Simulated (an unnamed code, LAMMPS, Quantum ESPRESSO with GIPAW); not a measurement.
# NMR parameters of a model of aluminosilicate glass, Si6Al6O21, part 3 of 3

LAMMPS, the unnamed code and Quantum ESPRESSO with GIPAW; PBE.

So far. Step 3 (Field gradients): The largest coupling is 23.0 MHz, on Al7 (Al[4]).

## Step 6: Sites, surroundings and shifts

A spectrum shows classes of sites and no single atoms, so each atom is labelled by its neighbours.

Reference lines, from the same functional and files: 29Si: δ = (307.6 − σ) / 1.246, zero at TMS, fitted to 11 measured sites in Al2Si2O5(OH)4, Al2SiO5, BaSiO3, Li2Si2O5, LiAlSi2O6, Mg3Si4O10(OH)2, Na2Si2O5, SiO2 and SrLi2SiO4 and others, with a scatter of 1.4 ppm (standard error over the points kept); 27Al: δ = (560.1 − σ) / 0.902, zero at aqueous Al3+, fitted to 7 measured sites in Al2O3, Al2PO4(OH)3, Al2SiO5, AlOOH, AlPO4 and Na2Al2B2O7, with a scatter of 4.0 ppm (standard error over the points kept); 17O: δ = (263.5 − σ) / 1.182, zero at liquid water, fitted to 7 measured sites in Al2O3, Li2SO4·H2O, MgO, Na2Si2O5 and SiO2, with a scatter of 5.0 ppm (standard error over the points kept). Those crystals were relaxed in atoms and cell by the unnamed code on the PAW set used for this model (soft_1). The σ that goes into the lines is σ_iso plus the shape term of a spherical sample, 7.5 ppm here. The silicon line rests on four-coordinate oxides alone.

The shieldings hold no macroscopic shape term. Neighbours count within bond cut-offs, each next neighbour once, also across a shared edge; Qn counts bridges to any network cation, and angles are those at anions between two network cations; modifiers count anions within a fixed reach (Li 2.6, Na and Ca 3.0, Sr 3.2, Ba 3.4, K 3.45 Å to O), and bonds to H stay out of an anion's mean; (×n) marks like atoms. Qn is a tetrahedron with n bridging anions; a number in brackets is a coordination number. C_Q is for 27Al and 17O.

| atom | surroundings | further | mean bond (Å) | bridge angle (°) | σ_iso (ppm) | span (ppm) | δ_iso (ppm) | C_Q (MHz) | η_Q |
| --- | --- | --- | --- | --- | --- | --- | --- | --- | --- |
| Si1 | Q4 | next 3 Al, 2 Si (an anion bridges three) | 1.646 | 142 | 422.9 | 90.0 | -98.5 | - | - |
| Si2 | Q4 | next 2 Al, 3 Si (an anion bridges three) | 1.640 | 142 | 426.7 | 43.9 | -101.6 | - | - |
| Si3 | Q4 | next 1 Al, 3 Si | 1.622 | 131 | 416.1 | 43.7 | -93.1 | - | - |
| Si4 | Q4 | next 3 Al, 1 Si | 1.634 | 158 | 429.9 | 54.7 | -104.1 | - | - |
| Si5 | Q4 | next 4 Al, 1 Si (an anion bridges three) | 1.637 | 145 | 415.8 | 97.0 | -92.9 | - | - |
| Si6 | Q4 | next 4 Al, 2 Si (an anion bridges three) | 1.642 | 142 | 417.9 | 24.5 | -94.5 | - | - |
| Al7 | Al[4] | next 3 Al, 2 Si (an anion bridges three) (a shared edge) | 1.794 | 158 | 495.9 | 170.9 | 62.8 | -23.0 | 0.49 |
| Al8 | Al[4] | next 4 Al, 2 Si (an anion bridges three) | 1.778 | 159 | 498.1 | 64.8 | 60.4 | 9.79 | 0.74 |
| Al9 | Al[4] | next 2 Al, 3 Si (an anion bridges three) (a shared edge) | 1.798 | 160 | 506.7 | 93.3 | 50.9 | 16.23 | 0.55 |
| Al10 | Al[4] | next 2 Al, 3 Si (an anion bridges three) (a shared edge) | 1.783 | 132 | 490.4 | 79.2 | 68.9 | 15.16 | 0.18 |
| Al11 | Al[4] | next 3 Al, 3 Si (an anion bridges three) | 1.824 | 156 | 507.5 | 108.8 | 50.0 | -16.85 | 0.22 |
| Al12 | Al[4] | next 2 Al, 4 Si (an anion bridges three) (a shared edge) | 1.793 | 125 | 494.0 | 59.9 | 65.0 | 11.09 | 0.29 |
| O13 | bridging Al-O-Al | - | 1.696 | 146 | 224.9 | 51.9 | 26.4 | -3.47 | 0.62 |
| O14 | bridging Al-O-Si | - | 1.683 | 126 | 214.0 | 59.5 | 35.6 | -4.85 | 0.37 |
| O15 | bridging Al-O-Si | - | 1.671 | 166 | 218.8 | 84.1 | 31.5 | -5.43 | 0.14 |
| O16 | bridging Al-O-Si | - | 1.655 | 125 | 207.2 | 41.7 | 41.3 | -3.71 | 0.49 |
| O17 | O on 3 (AlAlSi) | - | 1.817 | - | 203.3 | 71.1 | 44.6 | 5.14 | 0.15 |
| O18 | bridging Si-O-Si | - | 1.613 | 131 | 186.3 | 48.6 | 59.0 | -5.34 | 0.52 |
| O19 | O on 3 (AlAlSi) | - | 1.816 | - | 194.5 | 46.4 | 52.0 | 4.37 | 0.98 |
| O20 | O on 3 (AlAlAl) | - | 1.802 | - | 212.6 | 66.7 | 36.8 | 3.26 | 0.22 |
| O21 | bridging Si-O-Si | - | 1.633 | 153 | 199.4 | 83.3 | 47.9 | -6.80 | 0.12 |
| O22 | bridging Si-O-Si | - | 1.632 | 130 | 188.1 | 44.5 | 57.5 | -5.34 | 0.38 |
| O23 | bridging Si-O-Si | - | 1.641 | 142 | 205.6 | 83.1 | 42.6 | -6.52 | 0.27 |
| O24 | O on 3 (AlAlSi) | - | 1.839 | - | 198.7 | 58.6 | 48.5 | 4.80 | 0.78 |
| O25 | bridging Si-O-Si | - | 1.641 | 158 | 202.6 | 100.3 | 45.2 | -6.49 | 0.11 |
| O26 | O on 3 (AlAlSi) | - | 1.793 | - | 196.7 | 77.1 | 50.2 | 4.82 | 0.72 |
| O27 | bridging Al-O-Al | - | 1.702 | 170 | 217.1 | 57.6 | 32.9 | -3.57 | 0.14 |
| O28 | bridging Al-O-Si | - | 1.675 | 147 | 223.2 | 83.7 | 27.8 | -4.81 | 0.42 |
| O29 | bridging Al-O-Si | - | 1.666 | 149 | 220.6 | 72.5 | 29.9 | -5.04 | 0.20 |
| O30 | bridging Al-O-Si | - | 1.665 | 171 | 229.2 | 83.1 | 22.7 | -5.85 | 0.04 |
| O31 | bridging Si-O-Si | - | 1.631 | 138 | 188.8 | 78.3 | 56.9 | -5.28 | 0.32 |
| O32 | O on 3 (AlAlSi) | - | 1.813 | - | 193.8 | 65.7 | 52.7 | 4.18 | 0.70 |
| O33 | bridging Al-O-Si | - | 1.659 | 138 | 204.3 | 62.0 | 43.8 | -4.43 | 0.22 |

Gathered by surroundings (P_Q = |C_Q| (1 + η²/3)^½):

| nucleus | surroundings | atoms | scale | mean (ppm) | range (ppm) | mean P_Q (MHz) |
| --- | --- | --- | --- | --- | --- | --- |
| 29Si | Q4 | 6 | δ_iso | -97.4 | -104.1 to -92.9 | - |
| 27Al | Al[4] | 6 | δ_iso | 59.7 | 50.0 to 68.9 | 15.85 |
| 17O | bridging Si-O-Si | 6 | δ_iso | 51.5 | 42.6 to 59.0 | 6.05 |
| 17O | O on 3 (AlAlSi) | 5 | δ_iso | 49.6 | 44.6 to 52.7 | 5.04 |
| 17O | O on 3 (AlAlAl) | 1 | δ_iso | 36.8 | - | 3.28 |
| 17O | bridging Al-O-Si | 7 | δ_iso | 33.2 | 22.7 to 43.8 | 4.94 |
| 17O | bridging Al-O-Al | 2 | δ_iso | 29.6 | 26.4 to 32.9 | 3.64 |

Simulated spectrum: 29Si MAS at 20 kHz, 9.4 T (79.6 MHz), lines broadened by 2 ppm; rigid lattice, with dipolar and J couplings left out.

(δ (ppm), intensity): (-84.4, 0.00), (-85.2, 0.00), (-86.0, 0.01), (-86.8, 0.01), (-87.6, 0.01), (-88.4, 0.01), (-89.2, 0.02), (-90.1, 0.03), (-90.9, 0.08), (-91.7, 0.30), (-92.5, 0.78), (-93.1, 1.00), (-93.3, 0.99), (-94.1, 0.79), (-94.9, 0.51), (-95.7, 0.22), (-96.5, 0.10), (-97.3, 0.20), (-98.1, 0.42), (-98.5, 0.47), (-98.9, 0.42), (-99.7, 0.23), (-100.5, 0.26), (-101.3, 0.46), (-101.6, 0.48), (-102.2, 0.41), (-103.0, 0.32), (-103.8, 0.44), (-104.1, 0.47), (-104.6, 0.40), (-105.4, 0.16), (-106.2, 0.04), (-107.0, 0.02), (-107.8, 0.01), (-108.6, 0.01), (-109.4, 0.01), (-110.2, 0.00), (-111.0, 0.00), (-111.8, 0.00), (-112.6, 0.00)

Well-separated maxima, weaker and overlapping ones left out (ppm: height): -93.1: 1.00, -98.5: 0.47, -101.6: 0.48, -104.1: 0.47.

## Step 7: Results

```yaml
non_bridging_anions_per_network_cation: 0.00
29si_in_q4: 6 atoms, mean δ_iso -97.4 ppm
27al_al_with_4_neighbours: 6 atoms, mean δ_iso 59.7 ppm, mean P_Q 15.85 MHz
17o_bridging_si_o_si: 6 atoms, mean δ_iso 51.5 ppm, mean P_Q 6.05 MHz
17o_o_on_3_alalsi: 5 atoms, mean δ_iso 49.6 ppm, mean P_Q 5.04 MHz
17o_o_on_3_alalal: 1 atom, mean δ_iso 36.8 ppm, mean P_Q 3.28 MHz
17o_bridging_al_o_si: 7 atoms, mean δ_iso 33.2 ppm, mean P_Q 4.94 MHz
17o_bridging_al_o_al: 2 atoms, mean δ_iso 29.6 ppm, mean P_Q 3.64 MHz
```

What this shows: The 33 atoms fall into 7 classes of surroundings; 29Si covers δ_iso -104.1 to -92.9 ppm over Q4. Al-O-Si bridges have a mean P_Q of 4.9 MHz and Si-O-Si bridges 6.1 MHz, the drop that parts them in ¹⁷O MQMAS. Over the 7 sites of class bridging Al-O-Si, δ_iso falls with the mean bridging angle, by 0.32 ppm for each degree (correlation -0.76; few points, so a rough guide). The cell grew by 6.0 % in volume. The shares of structural units belong to this one small cell, cooled at 100 K/ps, and are not those of a real glass; strain and the lack of motion tend to raise C_Q of tetrahedral and modifier sites. In tests on four oxide crystals this set-up gave field gradients 4 to 9 % above those of a second PAW code at oxygen, and 6 % below at Al in corundum. The k mesh (2×2×2, shifted) is coarse and was not converged for this cell.

Measured cost of this study's runs, whether or not they are used above (Al2Si2O7, 33 atoms), on shared hosts:

| program | run | level | k-mesh | cutoff | hardware | wall time |
| --- | --- | --- | --- | --- | --- | --- |
| unnamed code | cell relaxation | PBE | 2×2×2 | 420 eV | 8 threads of Arm Neoverse V1 | 42 s |
| unnamed code | SCF and fields at the nuclei | PBE | 2×2×2 | 420 eV | 8 threads of Arm Neoverse V1 | 9 s |

Each time is that of one step. Some steps read the files of earlier runs, which need not all be listed here.

[Banner, clock, file and message-heading lines were taken out of the pw.x and gipaw.x logs.]

[Logs are printed without paths, hosts, clocks, repeated set-up lines and the standing remarks that a program may print on its own settings, such as how far it seeks lower states.]

[Hosts, paths, dates, database ids (printed as entryN), source tags and the programs' standing remarks are cut or masked in the printed files.]

[Where a shifted k mesh is named, it is that of the shielding runs; field gradients and relaxations by the unnamed code can have run on the unshifted mesh.]

[This study's Quantum ESPRESSO runs used a patched development version (8.0dev).]
